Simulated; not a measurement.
# Changed inputs in constrained RPA: MnO2 (1T sheet)

Wanted: the sensitivity and cost of U and J for MnO2 (1T sheet).

Calculated with an electronic-structure code; constrained RPA on PBEsol, plane waves, PAW.

Report form: the programs' logs are mostly left out.

### 1. The structure

The cell holds 3 atoms: 1 Mn and 2 O. Cell: a = 2.735 Å, b = 2.735 Å, c = 28.557 Å, α = 90.0°, β = 90.0°, γ = 120.0°. Vacuum lies along c.

The structure was relaxed with PBEsol. The structure was generated from a model, not taken from a measurement. The runs that relaxed it are not among those shown. The program's search for lower electronic states was switched off, so nothing shows that the state found is the lowest. The default PAW set here is soft_2. Its files were made with PBE. The Coulomb interaction is cut off across the vacuum.

### 2. Base: Mn t2g, bands v2 to c1, 6×6×1 mesh, medium accuracy

Constrained RPA screens the interaction with every transition except those inside the target bands, which a later many-body model would treat itself.

input.yaml reads:

```yaml
crystal:
  lattice:
    - [0.0, -1.93377713, 1.93377713]
    - [1.93377713, 0.0, -1.93377713]
    - [16.48760825, 16.48760825, 16.48760825]
  atoms:
    - { symbol: Mn, position: [0.0, 0.0, 0.3217853089] }
    - { symbol: O, position: [0.3333333333, 0.6666666667, 0.3567021952] }
    - { symbol: O, position: [0.6666666667, 0.3333333333, 0.2868684227] }
  periodic: [true, true, false]
kpoints:
  mp_grid: { grid: [12, 12, 1] }
hamiltonian:
  xc: pbesol
scf:
  occupations: { method: gaussian, width: 0.08 }
  n_extra_bands: 19
  max_iter: 150
  lower_state_search: "off"
output:
  crpa:
    kmesh: [6, 6, 1]
    target_bands: [v2, c1]
    projections: [{ species: Mn, l: d, shell: 3, orbitals: [dxz, dyz, dxy] }]
  local_orbitals:
    kmesh: [12, 12, 1]
    orbitals: [{ species: Mn, l: d, shell: 3, orbitals: [dxz, dyz, dxy] }]
    window: { bands: [v2, c1] }
    seedname: lo
```

Launch:

```sh
dft run input.yaml --threads 4 --pin off --max-ram 14745MiB --backend cpu --events-out ev --progress --plain --runs-dir out
```

The job ended after 51 s (4 threads of Arm Neoverse V1, shared host; peak memory 1.3 GiB).

This step gave:

| Quantity | Value |
| --- | --- |
| U | 4.046 eV |
| U prime (inter-orbital) | 3.147 eV |
| J | 0.4266 eV |
| bare V | 17.34 eV |
| bare J | 0.5894 eV |
| stated bound on U | 0.009912 eV |
| U over bare V | 0.2333 |
| electrons in the window | 3.000 |
| head of the constrained inverse dielectric matrix | 0.6684 |
| least eigenvalue of the projection's overlap | 0.5982 |
| target functions | 3 |
| bands in the sums | 30 |
| r.m.s. miss of the model bands | 0.003666 eV |
| width of the target bands | 1.794 eV |
| weight of the projected orbitals in the window | 0.7870 |

On the Mn t2g shell, screening brings the on-site interaction from 17.3 eV down to U = 4.05 eV.

### 3. Changed: 9×9×1 mesh

input.yaml, as its differences from that of step 2:

```diff
@@ -21,9 +21,4 @@
   crpa:
-    kmesh: [6, 6, 1]
+    kmesh: [9, 9, 1]
     target_bands: [v2, c1]
     projections: [{ species: Mn, l: d, shell: 3, orbitals: [dxz, dyz, dxy] }]
-  local_orbitals:
-    kmesh: [12, 12, 1]
-    orbitals: [{ species: Mn, l: d, shell: 3, orbitals: [dxz, dyz, dxy] }]
-    window: { bands: [v2, c1] }
-    seedname: lo
```

Run time: 2.7 min. Hardware: 4 threads; peak memory 1.4 GiB; 10 min of CPU time.

Numbers from this step:

```yaml
u: 4.044 eV
u_prime_inter_orbital: 3.150 eV
j: 0.4248 eV
bare_v: 17.27 eV
bare_j: 0.5875 eV
stated_bound_on_u: 0.007130 eV
u_over_bare_v: 0.2342
electrons_in_the_window: 3
head_of_the_constrained_inverse_dielectric_matrix: 0.6843
least_eigenvalue_of_the_projection_s_overlap: 0.5913
target_functions: 3
bands_in_the_sums: 30
width_of_the_target_bands: 1.794 eV
weight_of_the_projected_orbitals_in_the_window: 0.7870
```

On the Mn t2g shell, screening brings the on-site interaction from 17.3 eV down to U = 4.04 eV.

### 4. Changed: accuracy high

input.yaml, as its differences from that of step 3:

```diff
@@ -21,4 +21,5 @@
   crpa:
-    kmesh: [9, 9, 1]
+    kmesh: [6, 6, 1]
     target_bands: [v2, c1]
     projections: [{ species: Mn, l: d, shell: 3, orbitals: [dxz, dyz, dxy] }]
+    accuracy: high
```

Run time: 68 s. Hardware: 4 threads; peak memory 1.3 GiB; 4.2 min of CPU time.

Numbers from this step:

```
U                                                 : 4.047 eV
U prime (inter-orbital)                           : 3.148 eV
J                                                 : 0.4268 eV
bare V                                            : 17.34 eV
bare J                                            : 0.5894 eV
stated bound on U                                 : 9.02e-4 eV
U over bare V                                     : 0.2334
electrons in the window                           : 3.000
head of the constrained inverse dielectric matrix : 0.6684
least eigenvalue of the projection's overlap      : 0.5982
target functions                                  : 3
bands in the sums                                 : 30
width of the target bands                         : 1.794 eV
weight of the projected orbitals in the window    : 0.7870
```

On the Mn t2g shell, screening brings the on-site interaction from 17.3 eV down to U = 4.05 eV.

### 5. Changed: accuracy low

input.yaml, as its differences from that of step 4:

```diff
@@ -24,2 +24,2 @@
     projections: [{ species: Mn, l: d, shell: 3, orbitals: [dxz, dyz, dxy] }]
-    accuracy: high
+    accuracy: low
```

Elapsed: 38 s, on 4 threads; peak memory 1.2 GiB.

This step gave:

- U: 4.032 eV
- U prime (inter-orbital): 3.136 eV
- J: 0.4256 eV
- bare V: 17.34 eV
- bare J: 0.5894 eV
- stated bound on U: 0.06951 eV
- U over bare V: 0.2325
- electrons in the window: 3.000
- head of the constrained inverse dielectric matrix: 0.6684
- least eigenvalue of the projection's overlap: 0.5982
- target functions: 3
- bands in the sums: 30
- width of the target bands: 1.794 eV
- weight of the projected orbitals in the window: 0.7870

On the Mn t2g shell, screening brings the on-site interaction from 17.3 eV down to U = 4.03 eV.

### 6. Changed: spin-orbit coupling, which the program doesn't serve

This step: constrained RPA on PBEsol with spin-orbit coupling, plane waves, PAW.

input.yaml, as its differences from that of step 5:

```diff
@@ -19,2 +19,5 @@
   lower_state_search: "off"
+magnetization:
+  noncollinear: true
+  spin_orbit: true
 output:
@@ -24,2 +27 @@
     projections: [{ species: Mn, l: d, shell: 3, orbitals: [dxz, dyz, dxy] }]
-    accuracy: low
```

Run time: 0.03 s. Hardware: 4 threads; peak memory 0.034 GiB.

The input was rejected at the start.

The program's message: “Error: output.crpa with magnetization.noncollinear: true — the cRPA pipeline runs scalar-band solve channels only (unpolarised or collinear) — spinor oscillator elements are not implemented; use a col …”

The fault put into this input: spin-orbit coupling, which the program doesn't serve.

### 7. Changed: strain -1.5%

This step: constrained RPA on PBEsol, plane waves, PAW.

The cell differs from the one that the last finished run ended in (a 2.735 → 2.694 Å, b 2.735 → 2.694 Å).

input.yaml, the sections that differ from step 6:

```yaml
crystal:
  lattice:
    - [0.0, -1.904770473, 1.904770473]
    - [1.904770473, 0.0, -1.904770473]
    - [16.48760825, 16.48760825, 16.48760825]
  atoms:
    - { symbol: Mn, position: [0.0, 0.0, 0.3217853089] }
    - { symbol: O, position: [0.3333333333, 0.6666666667, 0.3567021952] }
    - { symbol: O, position: [0.6666666667, 0.3333333333, 0.2868684227] }
  periodic: [true, true, false]
output:
  crpa:
    kmesh: [6, 6, 1]
    target_bands: [v2, c1]
    projections: [{ species: Mn, l: d, shell: 3, orbitals: [dxz, dyz, dxy] }]
  local_orbitals:
    kmesh: [12, 12, 1]
    orbitals: [{ species: Mn, l: d, shell: 3, orbitals: [dxz, dyz, dxy] }]
    window: { bands: [v2, c1] }
    seedname: lo
# kpoints, hamiltonian, scf: as in step 6
# magnetization: removed
```

Elapsed: 50 s, on 4 threads; peak memory 1.3 GiB; 3.1 min of CPU time.

Numbers from this step:

```
U                                                 : 4.087 eV
U prime (inter-orbital)                           : 3.195 eV
J                                                 : 0.4229 eV
bare V                                            : 17.23 eV
bare J                                            : 0.5828 eV
stated bound on U                                 : 0.01014 eV
U over bare V                                     : 0.2372
electrons in the window                           : 3.000
head of the constrained inverse dielectric matrix : 0.6709
least eigenvalue of the projection's overlap      : 0.5885
target functions                                  : 3
bands in the sums                                 : 30
r.m.s. miss of the model bands                    : 0.004380 eV
width of the target bands                         : 1.855 eV
weight of the projected orbitals in the window    : 0.7786
```

On the Mn t2g shell, screening brings the on-site interaction from 17.2 eV down to U = 4.09 eV.

### 8. Changed: potentials

input.yaml, the sections that differ from step 7:

```yaml
crystal:
  lattice:
    - [0.0, -1.93377713, 1.93377713]
    - [1.93377713, 0.0, -1.93377713]
    - [16.48760825, 16.48760825, 16.48760825]
  atoms:
    - { symbol: Mn, position: [0.0, 0.0, 0.3217853089] }
    - { symbol: O, position: [0.3333333333, 0.6666666667, 0.3567021952] }
    - { symbol: O, position: [0.6666666667, 0.3333333333, 0.2868684227] }
  periodic: [true, true, false]
hamiltonian:
  xc: pbesol
  pseudopotentials: { kind: paw, source: dft }
output:
  crpa:
    kmesh: [6, 6, 1]
    target_bands: [v2, c1]
    projections: [{ species: Mn, l: d, shell: 3, orbitals: [dxz, dyz, dxy] }]
# kpoints, scf: as in step 7
```

The job ended after 2.2 min (4 threads; peak memory 2.9 GiB; 8.2 min of CPU time).

Numbers from this step:

```yaml
u: 4.042 eV
u_prime_inter_orbital: 3.147 eV
j: 0.4254 eV
bare_v: 17.34 eV
bare_j: 0.5902 eV
stated_bound_on_u: 0.01583 eV
u_over_bare_v: 0.2331
electrons_in_the_window: 3.000
head_of_the_constrained_inverse_dielectric_matrix: 0.6682
least_eigenvalue_of_the_projection_s_overlap: 0.6164
target_functions: 3
bands_in_the_sums: 30
width_of_the_target_bands: 1.793 eV
weight_of_the_projected_orbitals_in_the_window: 0.7991
```

On the Mn t2g shell, screening brings the on-site interaction from 17.3 eV down to U = 4.04 eV.

### 9. Side by side

Times are wall times on 4 threads of Arm Neoverse V1, shared host, good to a factor of about two.

```
          run  bare V (eV)  U (eV)  J (eV)  bound on U (eV)  width (eV)     time
target window        17.34   4.046   0.427           0.0099        1.79     51 s
   9×9×1 mesh        17.27   4.044   0.425           0.0071        1.79  2.7 min
accuracy high        17.34   4.047   0.427           0.0009        1.79     68 s
 accuracy low        17.34   4.032   0.426           0.0695        1.79     38 s
 strain -1.5%        17.23   4.087   0.423           0.0101        1.86     50 s
   potentials        17.34   4.042   0.425           0.0158        1.79  2.2 min
```

### 10. Outcome

| Item | Value |
| --- | --- |
| target window | U 4.05 eV, J 0.43 eV |
| 9×9×1 mesh | U 4.04 eV, J 0.42 eV |
| accuracy high | U 4.05 eV, J 0.43 eV |
| accuracy low | U 4.03 eV, J 0.43 eV |
| strain -1.5% | U 4.09 eV, J 0.42 eV |
| potentials | U 4.04 eV, J 0.43 eV |

In words: 9×9×1 mesh moves U by −0.001 eV (within the solver's bounds, for the mean over orbitals) at 3.2 times the time. Accuracy high moves U by +0.001 eV (within the solver's bounds, for the mean over orbitals). Accuracy low moves U by −0.01 eV (within the solver's bounds, for the mean over orbitals). Strain -1.5% moves U by +0.04 eV. Potentials moves U by −0.003 eV (within the solver's bounds, for the mean over orbitals) at 2.5 times the time. The printed bound covers the solver alone, not the mesh. The parent state is non-magnetic and the interaction static (zero frequency); U depends on the window and the orbitals, so it belongs to this model alone.

[Paths, hosts, dates, memory and timing lines, banners, echoed tables and standing remarks are left out of the program output.]

[Logs are printed without paths, hosts, clocks, repeated set-up lines and the standing remarks that a program may print on its own settings, such as how far it seeks lower states.]

[Runs of the session that timed out or met a known fault of the program may be left out.]

[Hosts, paths, dates, database ids (printed as entryN), source tags and the programs' standing remarks are cut or masked in the printed files.]
